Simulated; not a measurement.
# Simulated STM of Co monolayer on Ta(100), started antiferromagnetic

Aim: Tersoff-Hamann images and vacuum spectra of Co monolayer on Ta(100), started antiferromagnetic.

Method: plane-wave DFT, PBE, built-in PAW, in the first sound run; inputs show where later runs differ.

Report form: the programs' logs are mostly left out.

## (1) The structure

The cell holds 12 atoms: 10 Ta and 2 Co. Its edges and angles: a = 4.681 Å, b = 4.681 Å, c = 25.018 Å, α = 90.0°, β = 90.0°, γ = 90.0°. Vacuum lies along c.

## (2) Relaxation

The structure is relaxed first, because levels and dipoles at a surface follow the positions of the outer atoms.

Contents of input.yaml:

```yaml
crystal:
  lattice:
    - [4.6810468915, 0.0, 0.0]
    - [0.0, 4.6810468915, 0.0]
    - [0.0, 0.0, 25.0179882353]
  atoms:
    - { symbol: Ta, position: [0.0, 0.5, 0.3397555359] }
    - { symbol: Ta, position: [0.5, 0.0, 0.3397555359] }
    - { symbol: Ta, position: [0.0, 0.0, 0.4059079373] }
    - { symbol: Ta, position: [0.5, 0.5, 0.4059079373] }
    - { symbol: Ta, position: [0.0, 0.5, 0.4720603387] }
    - { symbol: Ta, position: [0.5, 0.0, 0.4720603387] }
    - { symbol: Ta, position: [0.0, 0.0, 0.5382127401] }
    - { symbol: Ta, position: [0.5, 0.5, 0.5382127401] }
    - { symbol: Ta, position: [0.0, 0.5, 0.6043651415] }
    - { symbol: Ta, position: [0.5, 0.0, 0.6043651415] }
    - { symbol: Co, position: [0.0, 0.0, 0.6602444641], spin: 3.0 }
    - { symbol: Co, position: [0.5, 0.5, 0.6602444641], spin: -3.0 }
magnetization:
  spin_polarized: true
kpoints:
  mp_grid: { grid: [6, 6, 1] }
hamiltonian:
  xc: pbe
scf:
  occupations: { method: fermi_dirac, width: 0.1 }
  convergence: { dr2_threshold: 1.0e-08 }
efield:
  axis: 3
  dipole_correction: true
  ramp_position: 0.97
  ramp_width: 0.06
relax:
  f_tol: 0.015
  max_steps: 90
  constraints: [{ sites: [0, 1, 2, 3] }]
output:
  write_potential: true
  write_density: true
  volumetric_format: npy
```

Command:

```
$ dft run input.yaml --threads 4 --pin off --max-ram 6144MiB --backend cpu --events-out ev --progress --plain --runs-dir out
```

The job ended after 5 min (4 threads of Arm Neoverse V1, shared host; peak memory 1.8 GiB).

The steps of the relaxation:

| step | energy less that of the first step (eV) | largest force component (eV/Å) |
| --- | --- | --- |
| 1 | 0.0000 | 1.4575 |
| 2 | -0.4999 | 0.3547 |
| 3 | -0.5301 | 0.1518 |
| 4 | -0.5518 | 0.0240 |
| 5 | -0.5521 | 0.0029 |

The run keeps the 8 symmetry operations that it works with, so distortions that break them were not tested.

The atoms that moved most (Å):

| atom | dx | dy | dz | length |
| --- | --- | --- | --- | --- |
| Co12 | 0.000 | 0.000 | -0.298 | 0.298 |
| Co11 | 0.000 | 0.000 | -0.298 | 0.298 |
| Ta9 | 0.000 | 0.000 | 0.036 | 0.036 |
| Ta10 | 0.000 | 0.000 | 0.036 | 0.036 |
| Ta6 | 0.000 | 0.000 | -0.027 | 0.027 |
| Ta5 | 0.000 | 0.000 | -0.027 | 0.027 |
| Ta8 | 0.000 | 0.000 | -0.018 | 0.018 |
| Ta7 | 0.000 | 0.000 | -0.018 | 0.018 |

The relaxed structure:

```cif
data_structure
_symmetry_space_group_name_H-M 'P 1'
_symmetry_Int_Tables_number 1
_cell_length_a 4.6810
_cell_length_b 4.6810
_cell_length_c 25.0180
_cell_angle_alpha 90.000
_cell_angle_beta 90.000
_cell_angle_gamma 90.000
_cell_volume 548.20
loop_
_atom_site_label
_atom_site_type_symbol
_atom_site_fract_x
_atom_site_fract_y
_atom_site_fract_z
_atom_site_occupancy
Ta1 Ta 0.00000 0.50000 0.33976 1
Ta2 Ta 0.50000 0.00000 0.33976 1
Ta3 Ta 0.00000 0.00000 0.40591 1
Ta4 Ta 0.50000 0.50000 0.40591 1
Ta5 Ta 0.00000 0.50000 0.47097 1
Ta6 Ta 0.50000 0.00000 0.47097 1
Ta7 Ta 0.00000 0.00000 0.53748 1
Ta8 Ta 0.50000 0.50000 0.53748 1
Ta9 Ta 0.00000 0.50000 0.60582 1
Ta10 Ta 0.50000 0.00000 0.60582 1
Co11 Co 0.00000 0.00000 0.64834 1
Co12 Co 0.50000 0.50000 0.64834 1
```

This step gave:

```
energy at zero smearing        : -109568.4059 eV
work function, upper face      : 4.357 eV
work function, lower face      : 3.981 eV
dipole along the normal        : -0.04558 e·Å
step between the vacuum levels : 0.3764 eV
```

The relaxation took 5 steps and lowered the energy by 0.55 eV; the largest force on the free atoms ends at 0.0029 eV/Å.

The work function of the upper face is 4.36 eV.

## (3) Images and spectra

This step: plane-wave DFT, PBE, built-in PAW; Tersoff-Hamann images.

In the Tersoff-Hamann model the current follows the density of the states between the Fermi level and the bias, at the tip's place. That density is a faint tail, so the mesh is dense, empty bands are added and converged tightly, and narrow windows give the spectrum.

Contents of input.yaml:

```yaml
crystal:
  lattice:
    - [4.6810468915, 0.0, 0.0]
    - [0.0, 4.6810468915, 0.0]
    - [0.0, 0.0, 25.0179882353]
  atoms:
    - { symbol: Ta, position: [0.0, 0.5, 0.3397555359] }
    - { symbol: Ta, position: [0.5, 0.0, 0.3397555359] }
    - { symbol: Ta, position: [0.0, 0.0, 0.4059079373] }
    - { symbol: Ta, position: [0.5, 0.5, 0.4059079373] }
    - { symbol: Ta, position: [0.0, 0.5, 0.4709690008] }
    - { symbol: Ta, position: [0.5, 0.0, 0.4709690008] }
    - { symbol: Ta, position: [0.0, 0.0, 0.5374818224] }
    - { symbol: Ta, position: [0.5, 0.5, 0.5374817987] }
    - { symbol: Ta, position: [0.0, 0.5, 0.6058220553] }
    - { symbol: Ta, position: [0.5, 0.0, 0.6058220553] }
    - { symbol: Co, position: [0.0, 0.0, 0.6483377899], spin: 3.0 }
    - { symbol: Co, position: [0.5, 0.5, 0.6483376438], spin: -3.0 }
magnetization:
  spin_polarized: true
kpoints:
  mp_grid: { grid: [14, 14, 1] }
hamiltonian:
  xc: pbe
scf:
  occupations: { method: fermi_dirac, width: 0.05 }
  convergence: { dr2_threshold: 1.0e-09 }
  n_extra_bands: 25
efield:
  axis: 3
  dipole_correction: true
  ramp_position: 0.97
  ramp_width: 0.06
output:
  band_densities:
    - { e_range: [-0.1, 0] }
    - { e_range: [-0.5, 0] }
    - { e_range: [-1.0, 0] }
    - { e_range: [0, 0.1] }
    - { e_range: [0, 0.5] }
    - { e_range: [0, 1.0] }
    - { e_range: [-2.0, -1.8] }
    - { e_range: [-1.8, -1.6] }
    - { e_range: [-1.6, -1.4] }
    - { e_range: [-1.4, -1.2] }
    - { e_range: [-1.2, -1.0] }
    - { e_range: [-1.0, -0.8] }
    - { e_range: [-0.8, -0.6] }
    - { e_range: [-0.6, -0.4] }
    - { e_range: [-0.4, -0.2] }
    - { e_range: [-0.2, 0.0] }
    - { e_range: [0.0, 0.2] }
    - { e_range: [0.2, 0.4] }
    - { e_range: [0.4, 0.6] }
    - { e_range: [0.6, 0.8] }
    - { e_range: [0.8, 1.0] }
    - { e_range: [1.0, 1.2] }
    - { e_range: [1.2, 1.4] }
    - { e_range: [1.4, 1.6] }
    - { e_range: [1.6, 1.8] }
    - { e_range: [1.8, 2.0] }
  band_residual_tolerance: 0.0001
  dos: { projected: true, e_range: [-5, 4] }
  write_potential: true
  write_density: true
  volumetric_format: npy
```

Run time: 26 min. Hardware: 4 threads; peak memory 4.5 GiB.

This step gave:

* energy at zero smearing: -109568.4276 eV
* work function, upper face: 4.322 eV
* work function, lower face: 4.009 eV
* dipole along the normal: -0.03783 e·Å
* decay constant at -0.1 V: 1.089 Å⁻¹
* decay constant at -0.5 V: 1.051 Å⁻¹
* decay constant at -1 V: 1.065 Å⁻¹
* decay constant at +0.1 V: 1.048 Å⁻¹
* decay constant at +0.5 V: 1.089 Å⁻¹
* decay constant at +1 V: 1.100 Å⁻¹
* step between the vacuum levels: 0.3124 eV

Tip height over the top atom over a1 and a2. Constant current at the density 7.107e-06 e/Å^3, sample bias +0.5 V.

Values in Å, 16 rows by 16 columns:
```
5.015 5.014 5.011 5.006 5.000 4.994 4.989 4.985 4.984 4.985 4.989 4.994 5.000 5.006 5.011 5.014
5.012 5.011 5.008 5.004 5.000 4.995 4.991 4.989 4.988 4.989 4.991 4.995 5.000 5.004 5.008 5.011
5.007 5.006 5.004 5.002 5.000 4.997 4.995 4.994 4.994 4.994 4.995 4.997 5.000 5.002 5.004 5.006
5.000 5.000 5.000 5.000 5.000 5.000 5.000 5.000 5.000 5.000 5.000 5.000 5.000 5.000 5.000 5.000
4.994 4.994 4.995 4.997 5.000 5.002 5.004 5.006 5.007 5.006 5.004 5.002 5.000 4.997 4.995 4.994
4.988 4.989 4.991 4.995 5.000 5.004 5.008 5.011 5.012 5.011 5.008 5.004 5.000 4.995 4.991 4.989
4.984 4.985 4.989 4.994 5.000 5.006 5.011 5.014 5.015 5.014 5.011 5.006 5.000 4.994 4.989 4.985
4.983 4.984 4.988 4.994 5.000 5.007 5.012 5.015 5.016 5.015 5.012 5.007 5.000 4.994 4.988 4.984
4.984 4.985 4.989 4.994 5.000 5.006 5.011 5.014 5.015 5.014 5.011 5.006 5.000 4.994 4.989 4.985
4.988 4.989 4.991 4.995 5.000 5.004 5.008 5.011 5.012 5.011 5.008 5.004 5.000 4.995 4.991 4.989
4.994 4.994 4.995 4.997 5.000 5.002 5.004 5.006 5.007 5.006 5.004 5.002 5.000 4.997 4.995 4.994
5.000 5.000 5.000 5.000 5.000 5.000 5.000 5.000 5.000 5.000 5.000 5.000 5.000 5.000 5.000 5.000
5.007 5.006 5.004 5.002 5.000 4.997 4.995 4.994 4.994 4.994 4.995 4.997 5.000 5.002 5.004 5.006
5.012 5.011 5.008 5.004 5.000 4.995 4.991 4.989 4.988 4.989 4.991 4.995 5.000 5.004 5.008 5.011
5.015 5.014 5.011 5.006 5.000 4.994 4.989 4.985 4.984 4.985 4.989 4.994 5.000 5.006 5.011 5.014
5.016 5.015 5.012 5.007 5.000 4.994 4.988 4.984 4.983 4.984 4.988 4.994 5.000 5.007 5.012 5.015
```
Columns: a1 from 0 to 0.938; rows upwards: a2 from 0 to 0.938.

Tip height over the top atom over a1 and a2. Constant current at the density 8.131e-04 e/Å^3, sample bias +1 V.

Ten even steps from '_' (2.86 Å) to '@' (3.11 Å):
```
@@@@%%##++--::______::--++##%%@@
%%%%##**++--::::..::::--++**##%%
####**++++==----------==++++**##
++++++++++++++++++++++++++++++++
------==++++**######**++++==----
..::::--++**##%%%%%%##**++--::::
____::--++##%%@@@@@@%%##++--::__
____..--++##%%@@@@@@%%##++--..__
____::--++##%%@@@@@@%%##++--::__
..::::--++**##%%%%%%##**++--::::
------==++++**######**++++==----
++++++++++++++++++++++++++++++++
####**++++==----------==++++**##
%%%%##**++--::::..::::--++**##%%
@@@@%%##++--::______::--++##%%@@
@@@@%%##++--..______..--++##%%@@
```
Columns: a1 from 0 to 0.938; rows upwards: a2 from 0 to 0.938.

Tip height over the top atom over a1 and a2. Constant current at the density 4.781e-06 e/Å^3, sample bias -0.5 V, tip polarisation 0.4 along the up spin.

Values in Å, 16 rows by 16 columns:
```
5.006 5.006 5.005 5.003 5.000 4.997 4.995 4.994 4.993 4.994 4.995 4.997 5.000 5.003 5.005 5.006
5.005 5.005 5.004 5.002 5.000 4.998 4.996 4.995 4.995 4.995 4.996 4.998 5.000 5.002 5.004 5.005
5.003 5.003 5.002 5.001 5.000 4.999 4.998 4.997 4.997 4.997 4.998 4.999 5.000 5.001 5.002 5.003
5.000 5.000 5.000 5.000 5.000 5.000 5.000 5.000 5.000 5.000 5.000 5.000 5.000 5.000 5.000 5.000
4.997 4.997 4.998 4.999 5.000 5.001 5.002 5.003 5.003 5.003 5.002 5.001 5.000 4.999 4.998 4.997
4.995 4.995 4.996 4.998 5.000 5.002 5.004 5.005 5.005 5.005 5.004 5.002 5.000 4.998 4.996 4.995
4.993 4.994 4.995 4.997 5.000 5.003 5.005 5.006 5.006 5.006 5.005 5.003 5.000 4.997 4.995 4.994
4.992 4.993 4.995 4.997 5.000 5.003 5.005 5.006 5.006 5.006 5.005 5.003 5.000 4.997 4.995 4.993
4.993 4.994 4.995 4.997 5.000 5.003 5.005 5.006 5.006 5.006 5.005 5.003 5.000 4.997 4.995 4.994
4.995 4.995 4.996 4.998 5.000 5.002 5.004 5.005 5.005 5.005 5.004 5.002 5.000 4.998 4.996 4.995
4.997 4.997 4.998 4.999 5.000 5.001 5.002 5.003 5.003 5.003 5.002 5.001 5.000 4.999 4.998 4.997
5.000 5.000 5.000 5.000 5.000 5.000 5.000 5.000 5.000 5.000 5.000 5.000 5.000 5.000 5.000 5.000
5.003 5.003 5.002 5.001 5.000 4.999 4.998 4.997 4.997 4.997 4.998 4.999 5.000 5.001 5.002 5.003
5.005 5.005 5.004 5.002 5.000 4.998 4.996 4.995 4.995 4.995 4.996 4.998 5.000 5.002 5.004 5.005
5.006 5.006 5.005 5.003 5.000 4.997 4.995 4.994 4.993 4.994 4.995 4.997 5.000 5.003 5.005 5.006
5.006 5.006 5.005 5.003 5.000 4.997 4.995 4.993 4.992 4.993 4.995 4.997 5.000 5.003 5.005 5.006
```
Columns: a1 from 0 to 0.938; rows upwards: a2 from 0 to 0.938.

Tip height over the top atom over a1 and a2. Constant current at the density 3.477e-04 e/Å^3, sample bias -1 V, tip polarisation 0.4 along the up spin.

Values in Å, 16 rows by 16 columns:
```
3.06 3.05 3.04 3.02 3.00 2.98 2.95 2.94 2.94 2.94 2.95 2.98 3.00 3.02 3.04 3.05
3.04 3.04 3.03 3.02 3.00 2.98 2.96 2.95 2.95 2.95 2.96 2.98 3.00 3.02 3.03 3.04
3.02 3.02 3.02 3.01 3.00 2.99 2.98 2.98 2.97 2.98 2.98 2.99 3.00 3.01 3.02 3.02
3.00 3.00 3.00 3.00 3.00 3.00 3.00 3.00 3.00 3.00 3.00 3.00 3.00 3.00 3.00 3.00
2.97 2.98 2.98 2.99 3.00 3.01 3.02 3.02 3.02 3.02 3.02 3.01 3.00 2.99 2.98 2.98
2.95 2.95 2.96 2.98 3.00 3.02 3.03 3.04 3.04 3.04 3.03 3.02 3.00 2.98 2.96 2.95
2.94 2.94 2.95 2.98 3.00 3.02 3.04 3.05 3.06 3.05 3.04 3.02 3.00 2.98 2.95 2.94
2.93 2.94 2.95 2.97 3.00 3.02 3.04 3.06 3.06 3.06 3.04 3.02 3.00 2.97 2.95 2.94
2.94 2.94 2.95 2.98 3.00 3.02 3.04 3.05 3.06 3.05 3.04 3.02 3.00 2.98 2.95 2.94
2.95 2.95 2.96 2.98 3.00 3.02 3.03 3.04 3.04 3.04 3.03 3.02 3.00 2.98 2.96 2.95
2.97 2.98 2.98 2.99 3.00 3.01 3.02 3.02 3.02 3.02 3.02 3.01 3.00 2.99 2.98 2.98
3.00 3.00 3.00 3.00 3.00 3.00 3.00 3.00 3.00 3.00 3.00 3.00 3.00 3.00 3.00 3.00
3.02 3.02 3.02 3.01 3.00 2.99 2.98 2.98 2.97 2.98 2.98 2.99 3.00 3.01 3.02 3.02
3.04 3.04 3.03 3.02 3.00 2.98 2.96 2.95 2.95 2.95 2.96 2.98 3.00 3.02 3.03 3.04
3.06 3.05 3.04 3.02 3.00 2.98 2.95 2.94 2.94 2.94 2.95 2.98 3.00 3.02 3.04 3.05
3.06 3.06 3.04 3.02 3.00 2.97 2.95 2.94 2.93 2.94 2.95 2.97 3.00 3.02 3.04 3.06
```
Columns: a1 from 0 to 0.938; rows upwards: a2 from 0 to 0.938.

Density over a1 and a2. Constant height 5 Å over the top atom, sample bias -0.1 V, tip polarisation 0.4 along the up spin.

Values in units of 1e-7 e/Å³, 16 rows by 16 columns:
```
6.1 6.1 6.1 6.1 6.1 6.1 6.2 6.2 6.2 6.2 6.2 6.1 6.1 6.1 6.1 6.1
6.1 6.1 6.1 6.1 6.1 6.1 6.2 6.2 6.2 6.2 6.2 6.1 6.1 6.1 6.1 6.1
6.1 6.1 6.1 6.1 6.1 6.1 6.1 6.1 6.1 6.1 6.1 6.1 6.1 6.1 6.1 6.1
6.1 6.1 6.1 6.1 6.1 6.1 6.1 6.1 6.1 6.1 6.1 6.1 6.1 6.1 6.1 6.1
6.1 6.1 6.1 6.1 6.1 6.1 6.1 6.1 6.1 6.1 6.1 6.1 6.1 6.1 6.1 6.1
6.2 6.2 6.2 6.1 6.1 6.1 6.1 6.1 6.1 6.1 6.1 6.1 6.1 6.1 6.2 6.2
6.2 6.2 6.2 6.1 6.1 6.1 6.1 6.1 6.1 6.1 6.1 6.1 6.1 6.1 6.2 6.2
6.2 6.2 6.2 6.1 6.1 6.1 6.1 6.1 6.1 6.1 6.1 6.1 6.1 6.1 6.2 6.2
6.2 6.2 6.2 6.1 6.1 6.1 6.1 6.1 6.1 6.1 6.1 6.1 6.1 6.1 6.2 6.2
6.2 6.2 6.2 6.1 6.1 6.1 6.1 6.1 6.1 6.1 6.1 6.1 6.1 6.1 6.2 6.2
6.1 6.1 6.1 6.1 6.1 6.1 6.1 6.1 6.1 6.1 6.1 6.1 6.1 6.1 6.1 6.1
6.1 6.1 6.1 6.1 6.1 6.1 6.1 6.1 6.1 6.1 6.1 6.1 6.1 6.1 6.1 6.1
6.1 6.1 6.1 6.1 6.1 6.1 6.1 6.1 6.1 6.1 6.1 6.1 6.1 6.1 6.1 6.1
6.1 6.1 6.1 6.1 6.1 6.1 6.2 6.2 6.2 6.2 6.2 6.1 6.1 6.1 6.1 6.1
6.1 6.1 6.1 6.1 6.1 6.1 6.2 6.2 6.2 6.2 6.2 6.1 6.1 6.1 6.1 6.1
6.1 6.1 6.1 6.1 6.1 6.1 6.2 6.2 6.2 6.2 6.2 6.1 6.1 6.1 6.1 6.1
```
Columns: a1 from 0 to 0.938; rows upwards: a2 from 0 to 0.938.

The local density of states 4 A over the top atom by energy, zero at the Fermi level; values in e/(Å³ eV):

| energy (eV) | mean over the cell | over the first top atom | over the second top atom | over Co (atom 11) | over Ta (atom 9) |
| --- | --- | --- | --- | --- | --- |
| -1.90 | 3.3e-6 | 1.7e-6 | 1.7e-6 | 1.7e-6 | 4.8e-6 |
| -1.70 | 2.2e-6 | 9.6e-7 | 9.6e-7 | 9.6e-7 | 3.5e-6 |
| -1.50 | 1.7e-5 | 1.6e-5 | 1.6e-5 | 1.6e-5 | 1.8e-5 |
| -1.30 | 2.0e-5 | 2.0e-5 | 2.0e-5 | 2.0e-5 | 2.0e-5 |
| -1.10 | 1.1e-5 | 1.2e-5 | 1.2e-5 | 1.2e-5 | 1.0e-5 |
| -0.90 | 2.5e-6 | 1.9e-6 | 1.9e-6 | 1.9e-6 | 2.8e-6 |
| -0.70 | 5.0e-6 | 3.9e-6 | 3.9e-6 | 3.9e-6 | 5.7e-6 |
| -0.50 | 2.9e-5 | 3.2e-5 | 3.2e-5 | 3.2e-5 | 2.7e-5 |
| -0.30 | 7.8e-5 | 8.2e-5 | 8.2e-5 | 8.2e-5 | 7.5e-5 |
| -0.10 | 9.9e-5 | 1.0e-4 | 1.0e-4 | 1.0e-4 | 9.5e-5 |
| -0.05 | 5.6e-5 | 5.6e-5 | 5.6e-5 | 5.6e-5 | 5.6e-5 |
| 0.05 | 1.3e-4 | 1.3e-4 | 1.3e-4 | 1.3e-4 | 1.2e-4 |
| 0.10 | 1.5e-4 | 1.6e-4 | 1.6e-4 | 1.6e-4 | 1.4e-4 |
| 0.30 | 1.2e-4 | 1.3e-4 | 1.3e-4 | 1.3e-4 | 1.1e-4 |
| 0.50 | 9.6e-5 | 1.1e-4 | 1.1e-4 | 1.1e-4 | 8.6e-5 |
| 0.70 | 6.1e-5 | 8.1e-5 | 8.1e-5 | 8.1e-5 | 4.4e-5 |
| 0.90 | 4.1e-5 | 5.5e-5 | 5.5e-5 | 5.5e-5 | 2.5e-5 |
| 1.10 | 6.6e-5 | 8.8e-5 | 8.8e-5 | 8.8e-5 | 4.3e-5 |
| 1.30 | 1.2e-5 | 1.1e-5 | 1.1e-5 | 1.1e-5 | 1.3e-5 |
| 1.50 | 2.6e-5 | 2.2e-5 | 2.2e-5 | 2.2e-5 | 3.0e-5 |
| 1.70 | 2.5e-5 | 3.0e-5 | 3.0e-5 | 3.0e-5 | 2.1e-5 |
| 1.90 | 1.6e-5 | 1.4e-5 | 1.4e-5 | 1.4e-5 | 2.0e-5 |

Spin polarisation of the vacuum states at 4 A against energy, zero at the Fermi level:

| energy (eV) | mean over the cell | over the first top atom | over the second top atom | over Co (atom 11) | over Ta (atom 9) |
| --- | --- | --- | --- | --- | --- |
| -1.90 | -9.2e-7 | 3.8e-7 | -3.3e-6 | 3.8e-7 | -1.0e-6 |
| -1.70 | 4.6e-7 | -1.8e-6 | -2.3e-6 | -1.8e-6 | 1.4e-6 |
| -1.50 | -3.3e-6 | 2.3e-6 | -1.3e-5 | 2.3e-6 | -2.0e-6 |
| -1.30 | 8.2e-7 | -2.1e-6 | 2.2e-6 | -2.1e-6 | 1.5e-6 |
| -1.10 | -2.6e-7 | -1.3e-6 | -4.1e-7 | -1.3e-6 | 1.9e-7 |
| -0.90 | 2.9e-6 | 5.9e-6 | -4.2e-6 | 5.9e-6 | 4.4e-6 |
| -0.70 | -5.6e-7 | 2.5e-5 | -3.6e-5 | 2.5e-5 | 1.4e-6 |
| -0.50 | 7.0e-8 | 4.8e-6 | -3.9e-6 | 4.8e-6 | -1.5e-7 |
| -0.30 | -2.3e-6 | -3.1e-6 | -1.1e-6 | -3.1e-6 | -2.3e-6 |
| -0.10 | 2.9e-6 | 4.3e-6 | 1.8e-6 | 4.3e-6 | 2.9e-6 |
| -0.05 | 1.9e-5 | 2.4e-5 | 1.6e-5 | 2.4e-5 | 1.8e-5 |
| 0.05 | -8.2e-7 | 4.3e-6 | -6.1e-6 | 4.3e-6 | -9.3e-7 |
| 0.10 | 4.7e-7 | 2.8e-6 | -1.7e-6 | 2.8e-6 | 3.4e-7 |
| 0.30 | -2.0e-6 | -3.7e-6 | -9.6e-7 | -3.7e-6 | -1.8e-6 |
| 0.50 | 4.1e-6 | 3.9e-6 | 6.6e-6 | 3.9e-6 | 3.2e-6 |
| 0.70 | 2.6e-7 | -1.7e-6 | -2.3e-6 | -1.7e-6 | 2.5e-6 |
| 0.90 | 1.1e-6 | -2.9e-6 | 5.4e-6 | -2.9e-6 | 1.8e-6 |
| 1.10 | -3.7e-7 | -7.2e-6 | 4.2e-6 | -7.2e-6 | -2.9e-6 |
| 1.30 | -3.1e-6 | 5.3e-6 | -9.3e-6 | 5.3e-6 | -4.1e-6 |
| 1.50 | -3.5e-7 | -8.8e-6 | 6.8e-6 | -8.8e-6 | 1.8e-6 |
| 1.70 | 3.0e-7 | -5.2e-6 | 5.7e-6 | -5.2e-6 | 1.5e-7 |
| 1.90 | -2.4e-6 | -6.4e-6 | -5.7e-6 | -6.4e-6 | 1.6e-6 |

States from -0.5 to 0 eV. The planar mean of the window's density by height over the top atom:

| height over the top atom (Å) | planar mean of the window's density (e/Å³) |
| --- | --- |
| 1.50 | 0.00537 |
| 1.75 | 0.00348 |
| 2.00 | 0.00220 |
| 2.25 | 0.00138 |
| 2.50 | 8.5e-4 |
| 2.75 | 5.3e-4 |
| 3.00 | 3.2e-4 |
| 3.25 | 1.9e-4 |
| 3.50 | 1.2e-4 |
| 3.75 | 6.9e-5 |
| 4.00 | 4.1e-5 |
| 4.25 | 2.4e-5 |
| 4.50 | 1.4e-5 |
| 4.75 | 8.2e-6 |
| 5.00 | 4.8e-6 |
| 5.25 | 2.8e-6 |
| 5.50 | 1.6e-6 |
| 5.75 | 9.2e-7 |
| 6.00 | 5.3e-7 |
| 6.25 | 3.0e-7 |
| 6.50 | 1.7e-7 |
| 6.75 | 1.0e-7 |
| 7.00 | 5.8e-8 |

(Continued in part 2 of 2.)

[Logs are printed without paths, hosts, clocks, repeated set-up lines and the standing remarks that a program may print on its own settings, such as how far it seeks lower states.]

[Hosts, paths, dates, database ids (printed as entryN), source tags and the programs' standing remarks are cut or masked in the printed files.]
